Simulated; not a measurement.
# Converging the field response of a Na2S (111) film, part 3 of 3

Which settings does the induced dipole of a Na2S (111) film need, and which can be cut?

Plane-wave DFT, PBE, built-in PAW (the session's first sound run).

So far, equivalent conductor thickness p/(ε₀AE) (Å): step 2 (run, setting first choice) 9.05; step 14 (run, box 27.4 Å (run 6)) 9.05; step 15 (run, box 27.4 Å (run 7)) 9.08; step 16 (run, box 27.4 Å (run 8)) 9.09; step 17 (run, box 27.4 Å (run 9)) 9.05.

## Step 18: Single point, box 27.4 Å (run 4)

File input.yaml:

```yaml
crystal:
  lattice:
    - [4.62447835, 0.0, 0.0]
    - [-2.31223917, 4.00491573, 0.0]
    - [0.0, 0.0, 27.4396769013]
  atoms:
    - { symbol: Na, position: [0.66666667, 0.33333333, 0.3279922002] }
    - { symbol: S, position: [0.33333333, 0.66666667, 0.3623937602] }
    - { symbol: Na, position: [0.0, 0.0, 0.3967953201] }
    - { symbol: Na, position: [0.33333333, 0.66666667, 0.46559844] }
    - { symbol: S, position: [0.0, 0.0, 0.5] }
    - { symbol: Na, position: [0.66666667, 0.33333333, 0.53440156] }
    - { symbol: Na, position: [0.0, 0.0, 0.6032046799] }
    - { symbol: S, position: [0.66666667, 0.33333333, 0.6376062398] }
    - { symbol: Na, position: [0.33333333, 0.66666667, 0.6720077998] }
kpoints:
  mp_grid: { grid: [6, 6, 1] }
hamiltonian:
  xc: pbe
scf:
  occupations: { method: fixed }
  convergence: { dr2_threshold: 1.0e-08 }
efield:
  axis: 3
  dipole_correction: true
  ramp_position: 0.97
  ramp_width: 0.06
  amplitude: 0.1
output:
  write_potential: true
  write_density: true
  volumetric_format: npy
```

Started as:

```console
> dft run input.yaml --threads 2 --pin off --max-ram 3072MiB --backend cpu --events-out ev --progress --plain --runs-dir out
```

Numbers of over 12 decimals in the logs are rounded to 6 here.

The log of the run:

```text
[...]
Crystal: 9 atoms, lattice volume = 508.201 Å³
Basis set: ecut = 420 eV, 10009 PW (Γ)
Bands: 45, of which v1, the nominal top of the filled ones, is band 36 counted from 1 (35 counted from 0)
Symmetry: 6 space group operations
k-points: 7 of 36 (time reversal used)
[...]
k-point 0: bands = [... 32 lower, -1.3682, -1.3682, -1.2609, -1.2609, 0.8603, 1.3216, 1.9300, 2.4241, ... 5 higher]
  k-point 1: bands = [... 32 lower, -1.5655, -1.4323, -1.4203, -1.3095, 1.2747, 1.7208, 2.2754, 2.7145, ... 5 higher]
  k-point 2: bands = [... 32 lower, -1.6952, -1.5525, -1.4503, -1.4064, 2.0216, 2.4958, 2.9871, 3.1418, ... 5 higher]
  k-point 6: bands = [... 32 lower, -2.1412, -1.6514, -1.6388, -1.4705, 3.3521, 3.6153, 3.6731, 3.8647, ... 5 higher]
[key lines of the parts left out:]
SCF converged after 11 iterations
Free energy (F): -11633.839375 eV
Fermi energy:    -1.260861 eV
Dipole field:    D = 0.032980 V/Å  (p = 0.092625 e·Å, saw-weighted, corrected)
```

Elapsed: 16 s, on 2 threads of Intel Xeon at 2.70GHz, shared host; peak memory 0.66 GiB; 31 s of CPU time.

The dipole corresponds to a conductor 9.050 Å thick, +0.00 % from the first choice, at 1.0 times its CPU time.

## Step 19: Single point, box 27.4 Å (run 5)

This step: plane-wave DFT, LDA, built-in PAW.

Edit input.yaml of step 18 so:

```diff
@@ -18,6 +18,6 @@
 hamiltonian:
-  xc: pbe
+  xc: lda
 scf:
   occupations: { method: fixed }
-  convergence: { dr2_threshold: 1.0e-08 }
+  convergence: { dr2_threshold: 1.0e-10 }
 efield:
```

The log of the run:

```text
[...]
Crystal: 9 atoms, lattice volume = 508.201 Å³
Basis set: ecut = 420 eV, 10009 PW (Γ)
Bands: 45, of which v1, the nominal top of the filled ones, is band 36 counted from 1 (35 counted from 0)
Symmetry: 6 space group operations
k-points: 7 of 36 (time reversal used)
[...]
k-point 0: bands = [... 32 lower, -1.6029, -1.6029, -1.5043, -1.5043, 0.5436, 1.0423, 1.7937, 2.2293, ... 5 higher]
  k-point 1: bands = [... 32 lower, -1.8075, -1.6718, -1.6614, -1.5532, 1.0458, 1.4532, 2.1275, 2.5096, ... 5 higher]
  k-point 2: bands = [... 32 lower, -1.9435, -1.7987, -1.6923, -1.6524, 1.8219, 2.2483, 2.5830, 2.9759, ... 5 higher]
  k-point 6: bands = [... 32 lower, -2.4200, -1.8926, -1.8878, -1.7183, 3.0559, 3.2529, 3.3602, 3.5592, ... 5 higher]
[key lines of the parts left out:]
SCF converged after 12 iterations
Free energy (F): -11417.324866 eV
Fermi energy:    -1.504267 eV
Dipole field:    D = 0.033277 V/Å  (p = 0.093458 e·Å, saw-weighted, corrected)
```

Run time: 16 s. Hardware: 2 threads; peak memory 0.64 GiB; 31 s of CPU time.

The dipole corresponds to a conductor 9.131 Å thick, +0.90 % from the first choice, at 1.0 times its CPU time.

## Step 20: Single point, box 27.4 Å (run 6)

This step: plane-wave DFT, r2SCAN, built-in PAW.

Edit input.yaml of step 19 so:

```diff
@@ -18,3 +18,3 @@
 hamiltonian:
-  xc: lda
+  xc: r2scan
 scf:
```

The log of the run:

```text
[...]
Crystal: 9 atoms, lattice volume = 508.201 Å³
Basis set: ecut = 500 eV, 13007 PW (Γ), exchange–correlation on 144×144×864 points (64 copies of the dense FFT grid, shifted against one another)
Bands: 45, of which v1, the nominal top of the filled ones, is band 36 counted from 1 (35 counted from 0)
Symmetry: 6 space group operations
k-points: 7 of 36 (time reversal used)
[...]
k-point 0: bands = [... 32 lower, -1.5779, -1.5779, -1.4591, -1.4591, 1.1480, 1.6356, 2.0881, 2.6518, ... 5 higher]
  k-point 1: bands = [... 32 lower, -1.7806, -1.6411, -1.6274, -1.5087, 1.5278, 2.0399, 2.4114, 2.9559, ... 5 higher]
  k-point 2: bands = [... 32 lower, -1.9079, -1.7608, -1.6568, -1.6069, 2.2841, 2.8267, 3.1801, 3.2817, ... 5 higher]
  k-point 6: bands = [... 32 lower, -2.3210, -1.8735, -1.8463, -1.6765, 3.6623, 3.8616, 3.8741, 4.1532, ... 5 higher]
[key lines of the parts left out:]
SCF converged after 11 iterations
Free energy (F): -11659.879463 eV
Fermi energy:    -1.459077 eV
Dipole field:    D = 0.031879 V/Å  (p = 0.089531 e·Å, saw-weighted, corrected)
```

Elapsed: 38 s, on 2 threads; peak memory 1.6 GiB.

The dipole corresponds to a conductor 8.747 Å thick, -3.34 % from the first choice, at 2.4 times its CPU time.

## Step 21: Single point, box 27.4 Å (run 7)

This step: plane-wave DFT, PBE, norm-conserving.

Edit input.yaml of step 20 so:

```diff
@@ -18,3 +18,4 @@
 hamiltonian:
-  xc: r2scan
+  xc: pbe
+  pseudopotentials: { kind: nc }
 scf:
```

The log of the run:

```text
[...]
Crystal: 9 atoms, lattice volume = 508.201 Å³
Basis set: ecut = 1197.300995 eV, 47741 PW (Γ)
Bands: 45, of which v1, the nominal top of the filled ones, is band 36 counted from 1 (35 counted from 0)
Symmetry: 6 space group operations
k-points: 7 of 36 (time reversal used)
[...]
k-point 0: bands = [... 32 lower, -1.3936, -1.3936, -1.2866, -1.2866, 0.8376, 1.2984, 1.9144, 2.4113, ... 5 higher]
  k-point 1: bands = [... 32 lower, -1.5905, -1.4576, -1.4455, -1.3351, 1.2529, 1.6978, 2.2625, 2.7004, ... 5 higher]
  k-point 2: bands = [... 32 lower, -1.7197, -1.5775, -1.4754, -1.4319, 2.0005, 2.4738, 2.9641, 3.1326, ... 5 higher]
  k-point 6: bands = [... 32 lower, -2.1662, -1.6757, -1.6639, -1.4953, 3.3309, 3.5928, 3.6533, 3.8410, ... 5 higher]
[key lines of the parts left out:]
SCF converged after 13 iterations
Free energy (F): -8371.083652 eV
Fermi energy:    -1.286622 eV
Dipole field:    D = 0.032988 V/Å  (p = 0.092646 e·Å, saw-weighted, corrected)
```

Run time: 69 s. Hardware: 2 threads; peak memory 2 GiB.

The dipole corresponds to a conductor 9.052 Å thick, +0.03 % from the first choice, at 4.4 times its CPU time.

## Step 22: Single point, box 27.4 Å (run 8)

This step: plane-wave DFT, PBE, JTH PAW.

Edit input.yaml of step 21 so:

```diff
@@ -19,3 +19,3 @@
   xc: pbe
-  pseudopotentials: { kind: nc }
+  pseudopotentials: { kind: paw, source: jth }
 scf:
```

The log of the run:

```text
[...]
k-point 0: bands = [... 32 lower, -1.3350, -1.3350, -1.2257, -1.2257, 0.8815, 1.3436, 1.9583, 2.4532, ... 5 higher]
  k-point 1: bands = [... 32 lower, -1.5331, -1.4001, -1.3878, -1.2755, 1.2984, 1.7433, 2.3057, 2.7427, ... 5 higher]
  k-point 2: bands = [... 32 lower, -1.6669, -1.5224, -1.4195, -1.3746, 2.0461, 2.5196, 3.0132, 3.1763, ... 5 higher]
  k-point 6: bands = [... 32 lower, -2.1140, -1.6228, -1.6109, -1.4421, 3.3782, 3.6467, 3.7081, 3.9033, ... 5 higher]
[key lines of the parts left out:]
SCF converged after 14 iterations
Free energy (F): -11633.480910 eV
Fermi energy:    -1.225656 eV
Dipole field:    D = 0.033007 V/Å  (p = 0.092701 e·Å, saw-weighted, corrected)
```

Run time: 92 s. Hardware: 2 threads; peak memory 2.4 GiB.

The dipole corresponds to a conductor 9.057 Å thick, +0.08 % from the first choice, at 5.7 times its CPU time.

## Step 23: The series together

Times are for 2 threads of Intel Xeon at 2.70GHz, shared host. Results by setting:

```
no.                         setting  equivalent conductor thickness p/(ε₀AE) (Å)   time  memory (GiB)
  1                    first choice                                        9.049   17 s          0.67
  2                   cutoff 250 eV                                        9.045  8.5 s          0.45
  3                   cutoff 330 eV                                        9.049   12 s          0.54
  4                   cutoff 600 eV                                        9.049   31 s          0.96
  5                        mesh 1x1                                        10.96  4.6 s          0.44
  6                        mesh 2x2                                        9.328  6.2 s          0.55
  7                        mesh 3x3                                        9.084   11 s          0.58
  8                      mesh 12x12                                        9.050   51 s          0.85
  9                     vacuum 10 Å                                        9.026   14 s          0.53
 10                     vacuum 14 Å                                        9.048   18 s          0.60
 11                     vacuum 26 Å                                        9.049   23 s          0.78
 12                 field 0.005 V/Å                                        9.045   19 s          0.67
 13                  field 0.03 V/Å                                        9.046   17 s          0.66
 14                   field 0.3 V/Å                                        9.079   17 s          0.66
 15          SCF threshold 1e-04 eV                                        9.089   14 s          0.66
 16          SCF threshold 1e-06 eV                                        9.046   14 s          0.66
 17          SCF threshold 1e-08 eV                                        9.050   16 s          0.66
 18        LDA, built-in PAW (420 eV)                                        9.131   16 s          0.64
 19     r2SCAN, built-in PAW (500 eV)                                        8.747   38 s           1.6
 20  PBE, norm-conserving (1197 eV)                                        9.052   69 s           2.0
 21          PBE, JTH PAW (1440 eV)                                        9.057   92 s           2.4
```

## Step 24: Outcome

* equivalent conductor thickness, first choice: 9.049 Å
* equivalent conductor thickness, cutoff 600 eV: 9.049 Å
* equivalent conductor thickness, mesh 1x1: 10.96 Å
* equivalent conductor thickness, mesh 2x2: 9.328 Å
* equivalent conductor thickness, vacuum 26 Å: 9.049 Å
* equivalent conductor thickness, LDA, built-in PAW (420 eV): 9.131 Å
* equivalent conductor thickness, r2SCAN, built-in PAW (500 eV): 8.747 Å

The first choice gives 9.05 Å. Numerical settings off by more than 1 % against it: mesh 1x1 (+21.2 %) and mesh 2x2 (+3.1 %). The cheapest single change that stays within 0.5 % is cutoff 250 eV, at 51 % of the CPU time. Functionals and files move it by +0.9 % (LDA, built-in PAW (420 eV)), -3.3 % (r2SCAN, built-in PAW (500 eV)), under 0.1 % (PBE, norm-conserving (1197 eV)) and +0.1 % (PBE, JTH PAW (1440 eV)). The film is symmetric and its atoms are held, so the dipole is the electronic response to the field alone. Times of a few seconds on a shared host rank the settings only roughly. In 1 run of the series (vacuum 10 Å) the program warns that electrons reach the sawtooth's ramp, which makes dipole and work function less sure.

[Logs are printed without paths, hosts, clocks, repeated set-up lines and the standing remarks that a program may print on its own settings, such as how far it seeks lower states.]

[Hosts, paths, dates, database ids (printed as entryN), source tags and the programs' standing remarks are cut or masked in the printed files.]

[Maps of the electrostatic potential energy from the program leave out the sawtooth potential of an applied field or a dipole correction, so their vacuum need not be flat; planar profiles and work functions include it.]
